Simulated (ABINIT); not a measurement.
**Beyond one shot: LiHF2 (R-3m)**

Aim: iterate the self-energy on LiHF2 (R-3m) and follow the gap from cycle to cycle.

Program: ABINIT 10.8.3. Level of theory: LDA and many-body steps on it, plane waves. Results are calculated unless marked as measured.

**1. The starting structure**

Symmetry: R-3m, No. 166, trigonal system. Conventional cell: a = 2.934 Å, b = 2.934 Å, c = 13.100 Å, α = 90.00°, β = 90.00°, γ = 120.00°. Li has 6 F at 1.99 Å nearest. Nearest to H lie 2 F at 1.14 Å. Nearest to F lie 1 H at 1.14 Å and 3 Li at 1.99 Å. Farther neighbours and most contacts between anions are not listed.

The cell and positions are those that the Materials Project relaxed with its own functionals (PBE, PBE+U or r2SCAN), kept fixed.

**2. Empty states on the mesh, 4×4×4 mesh, 34 bands**

This step: ABINIT 10.8.3; DFT, LDA, plane waves, norm-conserving pseudopotentials.

The sums over transitions need many empty states on a uniform mesh; this step solves for them.

Input file run.abi:

```
acell 3*1.0 Angstrom
rprim 
  1.466983587415 0.846963369091 4.366688724100
  -1.466983587415 0.846963369091 4.366688724100
  -0.000000000000 -1.693926738182 4.366688724100
ntypat 3
znucl 3 1 9
natom 4
typat 1 2 3 3
xred 
  0.000000000000 0.000000000000 0.000000000000
  0.500000000000 0.500000000000 0.500000000000
  0.413301880000 0.413301880000 0.413301880000
  0.586698120000 0.586698120000 0.586698120000
pp_dirpath "pseudos"
pseudos "Li.upf, H.upf, F.upf"
ecut 36
ngkpt 4 4 4
nshiftk 1
shiftk 0 0 0
kptopt 1
chksymbreak 0
iscf -2
irdden 1
istwfk *1
nband 34
nbdbuf 4
tolwfr 1e-09
nstep 60
prtvol 0
indata_prefix "in"
outdata_prefix "out"
tmpdata_prefix "tmp"
```

Started as:

```
> OMP_NUM_THREADS=1 mpirun -n 4 abinit run.abi > log
```

Numbers of over 12 decimals in the logs are rounded to 6 here.

The log of the run:

```text
.Version 10.8.3 of ABINIT. v10.8.2 released Aug 2026.

 Symmetries : space group R-3 m (#166); Bravais hR (rhombohedral)
[... echo of the input left out ...]
== DATASET  1 ==================================================================
-   mpi_nproc: 4, omp_nthreads: 1 (-1 if OMP is not activated)

--- !DatasetInfo
iteration_state: {dtset: 1, }
dimensions: {natom: 4, nkpt: 13, mband: 34, nsppol: 1, nspinor: 1, nspden: 1, mpw: 2290, }
cutoff_energies: {ecut:  36.0, pawecutdg:  -1.0, }
[...]
0.77187    0.83396    0.92270    0.92270    0.99077    0.99077    1.03180    1.06822
   1.18728    1.19514    1.19514    1.24632    1.35927    1.35927    1.51479    1.51479
   1.63258    1.63288
 prteigrs : prtvol=0 or 1, do not print more k-points.

== END DATASET(S) ==============================================================
================================================================================

 -outvars: echo values of variables after computation  --------
            nband          34
             nkpt          13
          spgroup         166
 [... the other variables as echoed above ...]

 Calculation completed.
```

Run time: 6.5 s. Hardware: 4 MPI ranks of Intel Xeon Platinum 8488C (Sapphire Rapids), shared host; peak memory 0.32 GiB; 25 s of CPU time.

This step gave:

```
gap                                                           : 8.102 eV
k of the valence top                                          : 0.5, 0.5, 0.5
k of the conduction bottom                                    : 0, 0, 0
least direct gap                                              : 8.305 eV
k points computed                                             : 13
lowest point of the top converged band, above the valence top : 39.75 eV
```

On this mesh the gap is 8.102 eV.

The density comes from a self-consistent run that is not shown.

**3. Screening, 4×4×4 mesh, 30 bands, screening to 106.1 eV**

The RPA dielectric matrix is built and inverted for each q.

This step: RPA screening on LDA, plane waves, norm-conserving pseudopotentials.

run.abi: that of step 2 with these lines changed.

```diff
@@ -22,10 +22,11 @@
 chksymbreak 0
-iscf -2
-irdden 1
 istwfk *1
-nband 34
-nbdbuf 4
-tolwfr 1e-09
-nstep 60
-prtvol 0
+occopt 1
+irdwfk 1
+optdriver 3
+nband 30
+ecuteps 3.9
+inclvkb 2
+awtr 1
+symchi 1
 indata_prefix "in"
```

The log of the run:

```text
.Version 10.8.3 of ABINIT. v10.8.2 released Aug 2026.

 Symmetries : space group R-3 m (#166); Bravais hR (rhombohedral)
[... echo of the input left out ...]
== DATASET  1 ==================================================================
-   mpi_nproc: 4, omp_nthreads: 1 (-1 if OMP is not activated)

--- !DatasetInfo
iteration_state: {dtset: 1, }
dimensions: {natom: 4, nkpt: 13, mband: 30, nsppol: 1, nspinor: 1, nspden: 1, mpw: 2290, }
cutoff_energies: {ecut:  36.0, pawecutdg:  -1.0, }
electrons: {nelect:   1.80000000E+01, charge:   0.00000000E+00, occopt:   1.00000000E+00, tsmear:   1.00000000E-02, }

 SCREENING: Calculation of the susceptibility and dielectric matrices

 Based on a program developped by R.W. Godby, V. Olevano, G. Onida, and L. Reining.
 Incorporated in ABINIT by V. Olevano, G.-M. Rignanese, and M. Torrent.
.Using double precision arithmetic ; gwpc =  8

[... cell and pseudopotentials left out ...]
--------------------------------------------------------------------------------

 ==== K-mesh for the wavefunctions ====
 Number of points in the irreducible wedge :    13
[... list of points left out ...]
 Together with 12 symmetry operations and time-reversal symmetry
 yields    64 points in the full Brillouin Zone.

 ==== Q-mesh for the screening function ====
 Number of points in the irreducible wedge :    13
[... list of points left out ...]
 Together with 12 symmetry operations and time-reversal symmetry
 yields    64 points in the full Brillouin Zone.

 setmesh: FFT mesh size selected  =    32x   32x   32
          total number of points  =        32768

 vcoul_init : cutoff-mode = AUXILIARY_FUNCTION
 q-points for optical limit:   1
     1)      0.000010    0.000020    0.000030

- screening: taking advantage of time-reversal symmetry
- Maximum band index for partially occupied states nbvw = 9
- Remaining bands to be divided among processors   nbcw = 21
- Number of bands treated by each node ~5

 Number of electrons calculated from density =   18.0000; Expected =   18.0000
 average of density, n =  0.081937
 r_s =    1.4283
 omega_plasma =   27.6119 [eV]

 calculating chi0 at frequencies [eV] :
  1    0.000000E+00    0.000000E+00
  2    0.000000E+00    2.761194E+01

--------------------------------------------------------------------------------
  q-point number  1        q = ( 0.000000, 0.000000, 0.000000) [r.l.u.]
--------------------------------------------------------------------------------
[... chi0 elements left out ...]
 For q-point:  0.000010 0.000020 0.000030
  dielectric constant =   1.8935
  dielectric constant without local fields =   1.9695

  Average fulfillment of the sum rule on Im[epsilon] for q-point    1 :     31.18  [%]
[... wings left out ...]
  q-point number  2        q = ( 0.250000, 0.000000, 0.000000) [r.l.u.]
--------------------------------------------------------------------------------
[... chi0 elements left out ...]
  Average fulfillment of the sum rule on Im[epsilon] for q-point    2 :     43.34  [%]

 [... 11 further q-points ...]
```

Run time: 11 s. Hardware: 4 MPI ranks; peak memory 0.73 GiB.

This step gave:

```yaml
eps_infinity_with_local_fields_on_this_mesh_along_the_program_s_q_direction: 1.893
the_same_without_local_fields: 1.970
plasma_frequency: 27.61 eV
plane_waves_in_the_screening_matrix: 85
```

Local fields lower ε∞ by 4 %.

**4. G0W0**

The self-energy is evaluated for the states that the input lists, and the levels follow from it, in one-shot runs by the linearised quasiparticle equation.

This step: G0W0 on LDA, plane waves, norm-conserving pseudopotentials.

run.abi: that of step 3 with these lines changed.

```diff
@@ -25,8 +25,17 @@
 irdwfk 1
-optdriver 3
+optdriver 4
 nband 30
+gwcalctyp 0
+ecutsigx 36
+symsigma 1
+nkptgw 2
+kptgw 
+  0.5000000000 0.5000000000 0.5000000000
+  0.0000000000 0.0000000000 0.0000000000
+bdgw 
+  8 11
+  8 11
 ecuteps 3.9
-inclvkb 2
-awtr 1
-symchi 1
+irdscr 1
+ppmodel 1
 indata_prefix "in"
```

The log of the run:

```text
.Version 10.8.3 of ABINIT. v10.8.2 released Aug 2026.

 Symmetries : space group R-3 m (#166); Bravais hR (rhombohedral)
[... echo of the input left out ...]
== DATASET  1 ==================================================================
-   mpi_nproc: 4, omp_nthreads: 1 (-1 if OMP is not activated)

--- !DatasetInfo
iteration_state: {dtset: 1, }
dimensions: {natom: 4, nkpt: 13, mband: 30, nsppol: 1, nspinor: 1, nspden: 1, mpw: 2290, }
cutoff_energies: {ecut:  36.0, pawecutdg:  -1.0, }
electrons: {nelect:   1.80000000E+01, charge:   0.00000000E+00, occopt:   1.00000000E+00, tsmear:   1.00000000E-02, }

 SIGMA: Calculation of the GW corrections

 Based on a program developped by R.W. Godby, V. Olevano, G. Onida, and L. Reining.
 Incorporated in ABINIT by V. Olevano, G.-M. Rignanese, and M. Torrent.
.Using double precision arithmetic ; gwpc =  8

[... cell and pseudopotentials left out ...]
--------------------------------------------------------------------------------

 ==== K-mesh for the wavefunctions ====
 Number of points in the irreducible wedge :    13
[... list of points left out ...]
 Together with 12 symmetry operations and time-reversal symmetry
 yields    64 points in the full Brillouin Zone.

 ==== Q-mesh for screening function ====
 Number of points in the irreducible wedge :    13
[... list of points left out ...]
 Together with 12 symmetry operations and time-reversal symmetry
 yields    64 points in the full Brillouin Zone.

 vcoul_init : cutoff-mode = AUXILIARY_FUNCTION
 q-points for optical limit:   1
     1)      0.000010    0.000020    0.000030
 setmesh: FFT mesh size selected  =    48x   48x   48
          total number of points  =       110592

 Number of electrons calculated from density =   18.0000; Expected =   18.0000
 average of density, n =  0.081937
 r_s =    1.4283
 omega_plasma =   27.6119 [eV]

 === KS Band Gaps ===
  >>>> For spin  1
   Minimum direct gap =   8.3056 [eV], located at k-point      :   0.0000  0.0000  0.0000
   Fundamental gap    =   8.1022 [eV], Top of valence bands at :   0.5000  0.5000  0.5000
                                       Bottom of conduction at :   0.0000  0.0000  0.0000
 SIGMA fundamental parameters:
 PLASMON POLE MODEL  1
 number of plane-waves for SigmaX                 2267
 number of plane-waves for SigmaC and W             85
 number of plane-waves for wavefunctions          2267
 number of bands                                    30
 number of independent spin polarizations            1
 number of spinorial components                      1
 number of k-points in IBZ                          13
 number of q-points in IBZ                          13
 number of symmetry operations                      12
 number of k-points in BZ                           64
 number of q-points in BZ                           64
 number of frequencies for dSigma/dE                 9
 frequency step for dSigma/dE [eV]                0.25
 number of omega for Sigma on real axis              0
 max omega for Sigma on real axis  [eV]           0.00
 zcut for avoiding poles [eV]                     0.10

 EPSILON^-1 parameters (SCR file):
 dimension of the eps^-1 matrix on file             85
 dimension of the eps^-1 matrix used                85
 number of plane-waves for wavefunctions          2267
 number of bands                                    30
 number of q-points in IBZ                          13
 number of frequencies                               2
 number of real frequencies                          1
 number of imag frequencies                          1

 matrix elements of self-energy operator (all in [eV])

 Perturbative Calculation

--- !SelfEnergy_ee
iteration_state: {dtset: 1, }
kpoint     : [   0.500,    0.500,    0.500, ]
spin       : 1
KS_gap     :    8.980
QP_gap     :   14.013
Delta_QP_KS:    5.033
data: !SigmaeeData |
     Band     E0 <VxcDFT>   SigX SigC(E0)      Z dSigC/dE  Sig(E)    E-E0       E
        8  -2.764 -22.870 -31.005   4.977   0.833  -0.201 -25.499  -2.629  -5.392
        9  -2.764 -22.870 -31.005   4.977   0.833  -0.201 -25.499  -2.629  -5.392
       10   6.216 -10.500  -5.353  -2.474   0.900  -0.112  -8.096   2.404   8.621
       11   9.482 -12.487  -6.738  -2.677   0.891  -0.123  -9.751   2.736  12.218

--- !SelfEnergy_ee
iteration_state: {dtset: 1, }
kpoint     : [   0.000,    0.000,    0.000, ]
spin       : 1
KS_gap     :    8.306
QP_gap     :   13.252
Delta_QP_KS:    4.947
data: !SigmaeeData |
     Band     E0 <VxcDFT>   SigX SigC(E0)      Z dSigC/dE  Sig(E)    E-E0       E
        8  -2.967 -22.668 -30.855   4.978   0.832  -0.202 -25.338  -2.671  -5.638
        9  -2.967 -22.668 -30.855   4.978   0.832  -0.202 -25.338  -2.671  -5.638
       10   5.338 -11.080  -6.071  -2.480   0.900  -0.111  -8.804   2.276   7.615
       11  10.038  -9.600  -3.792  -2.771   0.902  -0.109  -6.861   2.739  12.777

== END DATASET(S) ==============================================================
================================================================================

 -outvars: echo values of variables after computation  --------
           etotal      0.0000000000E+00
            nband          30
             nkpt          13
          spgroup         166
 [... the other variables as echoed above ...]

 Calculation completed.
```

The job ended after 3.1 s (4 MPI ranks; peak memory 0.37 GiB; 11 s of CPU time).

This step gave:

```yaml
g0w0_gap_on_the_points_computed: 13.01 eV
starting_gap_on_the_mesh: 8.102 eV
k_of_the_valence_top: 0.5, 0.5, 0.5
k_of_the_conduction_bottom: 0, 0, 0
z_at_the_valence_top: 0.833
z_at_the_conduction_bottom: 0.9
least_direct_g0w0_gap_on_the_computed_points: 13.25 eV
```

The gap on the mesh goes from 8.10 eV to 13.01 eV, a correction of +4.90 eV.

**5. evGW0, cycle 1**

This step: evGW0 on LDA, plane waves, norm-conserving pseudopotentials.

run.abi: that of step 4 with these lines changed.

```diff
@@ -27,12 +27,34 @@
 nband 30
-gwcalctyp 0
+gwcalctyp 10
 ecutsigx 36
 symsigma 1
-nkptgw 2
+nkptgw 13
 kptgw 
+  0.0000000000 0.0000000000 0.0000000000
+  0.2500000000 0.0000000000 0.0000000000
+  0.5000000000 0.0000000000 0.0000000000
+  0.2500000000 0.2500000000 0.0000000000
+  0.5000000000 0.2500000000 0.0000000000
+  -0.2500000000 0.2500000000 0.0000000000
+  0.5000000000 0.5000000000 0.0000000000
+  0.2500000000 0.2500000000 0.2500000000
+  0.5000000000 0.2500000000 0.2500000000
+  -0.2500000000 0.2500000000 0.2500000000
+  0.5000000000 0.5000000000 0.2500000000
+  -0.2500000000 0.5000000000 0.2500000000
   0.5000000000 0.5000000000 0.5000000000
-  0.0000000000 0.0000000000 0.0000000000
 bdgw 
-  8 11
-  8 11
+  1 15
+  1 15
+  1 15
+  1 15
+  1 15
+  1 15
+  1 15
+  1 15
+  1 15
+  1 15
+  1 15
+  1 15
+  1 15
 ecuteps 3.9
```

The log of the run:

```text
.Version 10.8.3 of ABINIT. v10.8.2 released Aug 2026.

 Symmetries : space group R-3 m (#166); Bravais hR (rhombohedral)
[... echo of the input left out ...]
== DATASET  1 ==================================================================
-   mpi_nproc: 4, omp_nthreads: 1 (-1 if OMP is not activated)

--- !DatasetInfo
iteration_state: {dtset: 1, }
dimensions: {natom: 4, nkpt: 13, mband: 30, nsppol: 1, nspinor: 1, nspden: 1, mpw: 2290, }
cutoff_energies: {ecut:  36.0, pawecutdg:  -1.0, }
electrons: {nelect:   1.80000000E+01, charge:   0.00000000E+00, occopt:   1.00000000E+00, tsmear:   1.00000000E-02, }

 SIGMA: Calculation of the GW corrections

 Based on a program developped by R.W. Godby, V. Olevano, G. Onida, and L. Reining.
 Incorporated in ABINIT by V. Olevano, G.-M. Rignanese, and M. Torrent.
.Using double precision arithmetic ; gwpc =  8

[... cell and pseudopotentials left out ...]
--------------------------------------------------------------------------------

 ==== K-mesh for the wavefunctions ====
 Number of points in the irreducible wedge :    13
[... list of points left out ...]
 Together with 12 symmetry operations and time-reversal symmetry
 yields    64 points in the full Brillouin Zone.

 ==== Q-mesh for screening function ====
 Number of points in the irreducible wedge :    13
[... list of points left out ...]
 Together with 12 symmetry operations and time-reversal symmetry
 yields    64 points in the full Brillouin Zone.

 vcoul_init : cutoff-mode = AUXILIARY_FUNCTION
 q-points for optical limit:   1
     1)      0.000010    0.000020    0.000030
 setmesh: FFT mesh size selected  =    48x   48x   48
          total number of points  =       110592

 Number of electrons calculated from density =   18.0000; Expected =   18.0000
[...]
QP_gap     :   18.681
Delta_QP_KS:    5.449
data: !SigmaeeData |
     Band     E_DFT   <VxcDFT>   E(N-1)  <Hhartree>   SigX  SigC[E(N-1)]    Z     dSigC/dE  Sig[E(N)]  DeltaE  E(N)_pert E(N)_diago
[...]
--- !SelfEnergy_ee
iteration_state: {dtset: 1, }
kpoint     : [   0.500,    0.500,    0.500, ]
spin       : 1
KS_gap     :    8.980
QP_gap     :   14.013
Delta_QP_KS:    5.033
data: !SigmaeeData |
     Band     E_DFT   <VxcDFT>   E(N-1)  <Hhartree>   SigX  SigC[E(N-1)]    Z     dSigC/dE  Sig[E(N)]  DeltaE  E(N)_pert E(N)_diago
[...]
14    16.772    -9.838    16.772    26.610    -3.116    -2.927     0.900    -0.112    -6.424     3.414    20.185    20.566
       15    19.646   -10.406    19.646    30.052    -3.742    -3.110     0.879    -0.138    -7.282     3.124    22.770    23.199

 New Fermi energy :        3.696211E-02 Ha ,    1.005790E+00 eV
 New Exchange energy :    -1.068766E+01 Ha ,   -2.908261E+02 eV

 === QP Band Gaps ===
  >>>> For spin  1
   Minimum direct gap =  13.7236 [eV], located at k-point      :   0.0000  0.0000  0.0000
   Fundamental gap    =  13.7236 [eV], Top of valence bands at :   0.0000  0.0000  0.0000
                                       Bottom of conduction at :   0.0000  0.0000  0.0000

 writing QP data on file : out_QPS

 Convergence of QP corrections
 >>>>> For spin  1 <<<<<
.  kptgw no:  1; Maximum DeltaE = ( -10.535   0.067) for band index:  1
.  kptgw no:  2; Maximum DeltaE = ( -10.289   0.091) for band index:  1
.  kptgw no:  3; Maximum DeltaE = ( -10.254   0.076) for band index:  1
[...]
.  kptgw no: 12; Maximum DeltaE = ( -10.321   0.072) for band index:  1
.  kptgw no: 13; Maximum DeltaE = ( -10.299   0.107) for band index:  1

== END DATASET(S) ==============================================================
================================================================================

 -outvars: echo values of variables after computation  --------
           etotal      0.0000000000E+00
            nband          30
             nkpt          13
          spgroup         166
 [... the other variables as echoed above ...]

 Calculation completed.
```

Elapsed: 54 s, on 4 MPI ranks; peak memory 1.9 GiB.

This step gave:

| Item | Value |
| --- | --- |
| quasiparticle gap on the mesh | 13.72 eV |
| gap of the density functional on the mesh | 8.102 eV |
| k of the valence top | 0, 0, 0 |
| k of the conduction bottom | 0, 0, 0 |
| Z at the valence top | 0.832 |
| Z at the conduction bottom | 0.9 |
| least direct quasiparticle gap on the computed points | 13.72 eV |

Against G0W0 in ABINIT (4×4×4 mesh, 30 bands, screening to 106.1 eV, Godby-Needs plasmon pole), the gap moves by +0.717 eV. This first cycle still uses the starting levels; it takes the full correction, at all points of the mesh, and its linearised value is 13.007 eV.

**6. evGW0, cycle 2**

The corrected levels of the last cycle go back in.

run.abi: that of step 5 with these lines changed.

```diff
@@ -62,2 +62,3 @@
 ppmodel 1
+irdqps 1
 indata_prefix "in"
```

The log of the run:

```text
.Version 10.8.3 of ABINIT. v10.8.2 released Aug 2026.

 Symmetries : space group R-3 m (#166); Bravais hR (rhombohedral)
[... echo of the input left out ...]
== DATASET  1 ==================================================================
-   mpi_nproc: 4, omp_nthreads: 1 (-1 if OMP is not activated)

--- !DatasetInfo
iteration_state: {dtset: 1, }
dimensions: {natom: 4, nkpt: 13, mband: 30, nsppol: 1, nspinor: 1, nspden: 1, mpw: 2290, }
cutoff_energies: {ecut:  36.0, pawecutdg:  -1.0, }
[...]
.  kptgw no:  3; Maximum DeltaE = (   0.590  -0.104) for band index:  3
[...]
.  kptgw no: 12; Maximum DeltaE = (   0.632  -0.078) for band index:  2
.  kptgw no: 13; Maximum DeltaE = (   0.659  -0.079) for band index:  3

== END DATASET(S) ==============================================================
================================================================================

 -outvars: echo values of variables after computation  --------
           etotal      0.0000000000E+00
            nband          30
             nkpt          13
          spgroup         166
 [... the other variables as echoed above ...]

 Calculation completed.
```

Wall time 55 s (4 MPI ranks); peak memory 1.9 GiB.

Numbers from this step:

| Item | Value |
| --- | --- |
| quasiparticle gap on the mesh | 13.66 eV |
| gap of the density functional on the mesh | 8.102 eV |
| k of the valence top | 0, 0, 0 |
| k of the conduction bottom | 0, 0, 0 |
| least direct quasiparticle gap on the computed points | 13.66 eV |

Against the cycle before, the gap moves by −0.066 eV.

(Part 1 of 3 ends here.)

[Paths, hosts, dates, memory and timing lines, banners, echoed tables and standing remarks are left out of the program output.]

[Logs are printed without paths, hosts, clocks, repeated set-up lines and the standing remarks that a program may print on its own settings, such as how far it seeks lower states.]

[Runs of the session that timed out or met a known fault of the program may be left out.]

[Hosts, paths, dates, database ids (printed as entryN), source tags and the programs' standing remarks are cut or masked in the printed files.]

[G0W0 gaps are taken among the corrected bands and points alone; a level outside them can change the order at an edge.]

[Where the unnamed code stands beside ABINIT at settings called matched, ABINIT's density can come from a denser mesh and the files from another edition; pairs whose starting gaps differed by over 0.03 eV were left out, so agreement reads better than it is.]
